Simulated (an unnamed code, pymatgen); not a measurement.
# Diffraction from Ti3Mo with Mo on site 1 exchanged with Ti on site 2

Space group P6_3/mmc (no. 194), a = 5.7348 Å, c = 4.7114 Å.

```csv
site,atom,x,y,z
2d,Mo,1/3,2/3,3/4
6h,Ti,0.1691,0.3381,1/4
```

The structure is made up (other elements in a known structure type) and was relaxed with DFT (PBE) in that symmetry; it need not be stable.

The pattern is calculated, not measured: kinematic powder X-ray diffraction, neutral independent atoms without anomalous dispersion, Lorentz-polarisation factor of an unpolarised beam without monochromator (pymatgen; isotropic B of 0.46 Å² (Mo) and 0.61 Å² (Ti)).

Radiation: X-rays of λ = 0.6887 Å; lines of intensity 0.1 or more. Sites are counted in the order of the table. The series: Mo on site 1 exchanged with Ti on site 2. At x = 0.3 the mixed sites hold 0.7 Mo, 0.3 Ti (multiplicity 2); 0.9 Ti, 0.1 Mo (multiplicity 6), and the other members scale with x.

Line positions don't change along the series; relative intensities do.

```csv
2θ (°),hkl,x = 0,0.05,0.08,0.2,0.3
7.95,100,7.0,6.2,5.7,4.1,2.9
11.56,101,13.6,11.8,10.7,7.1,4.6
13.79,110,6.3,5.5,5.1,3.4,2.3
15.94,200,23.9,23.9,23.9,23.9,23.9
16.81,002,27.4,27.4,27.4,27.4,27.4
18.04,201,100.0,100.0,100.0,100.0,100.0
18.62,102,1.7,1.5,1.4,1.0,0.7
21.14,210,0.7,0.6,0.5,0.3,0.2
21.81,112,3.7,3.2,3.0,2.0,1.3
22.78,211,5.5,4.8,4.5,3.1,2.2
23.25,202,15.0,15.0,15.0,15.0,15.0
24.01,300,1.4,1.2,1.1,0.8,0.5
26.59,103,1.5,1.3,1.2,0.8,0.5
27.13,212,0.7,0.6,0.5,0.3,0.2
27.79,220,16.4,16.4,16.4,16.4,16.4
28.95,310,0.5,0.4,0.4,0.3,0.2
29.46,302,1.5,1.3,1.2,0.8,0.6
```

Among lines that reach an intensity of 2 and stay in both lists, at x = 0.3 101 falls most (13.6 to 4.6). Each list is scaled to its own strongest line, so a change of that line moves all others; ratios of lines are what counts.

The contrast between Mo and Ti is 20 electrons for X-rays and 10.15 fm for neutrons (6.715 and -3.438 fm).

The same ends with neutrons of λ = 1.622 Å (isotropic B of 1.14 Å² (Mo) and 1.16 Å² (Ti)), 2θ from 5° to 90°, the lines of either list (24 at most); a dash means under 0.1:

```
2θ (°)  hkl  x = 0    0.3
 18.80  100   32.3   31.8
 27.45  101  100.0  100.0
 32.86  110   45.4   45.2
 38.12  200    1.1    2.9
 40.27  002    1.3    3.5
 43.33  201    4.9   13.6
 44.80  102   11.4   11.2
 51.19  210   10.8   11.0
 52.92  112   35.4   35.2
 55.43  211   46.2   45.7
 56.66  202    1.0    2.7
 58.66  300   14.5   14.5
 62.56  301      -    0.1
 65.59  103   18.0   18.0
 67.07  212   12.9   13.2
 68.90  220    1.3    3.6
 72.14  310    4.6    4.5
 73.56  302   19.1   19.0
 75.33  203    1.7    4.7
 75.67  311   27.7   27.7
 81.56  400    0.2    0.7
 82.94  222    1.9    5.2
 84.64  213   21.5   21.2
 84.98  401    1.4    3.8
```

Wall times in the study that this comes from, which may hold more runs than are used here (Ti3Mo), all on 4 threads of AMD EPYC 7R13 (Zen 3), shared host:

| program | run | level | atoms | k-mesh | cutoff | runs | wall time |
| --- | --- | --- | --- | --- | --- | --- | --- |
| pymatgen | X-ray powder pattern | – | – | – | – | 5 | 3.1 to 4.4 s each |
| pymatgen | neutron powder pattern | – | – | – | – | 2 | 3.8 to 4.3 s each |
| unnamed code | cell relaxation | PBE | 8 | 5×5×6 | 420 eV | 1 | 34 s |

[Logs are printed without paths, hosts, clocks, repeated set-up lines and the standing remarks that a program may print on its own settings, such as how far it seeks lower states.]

[A formula made up here can match a known compound.]
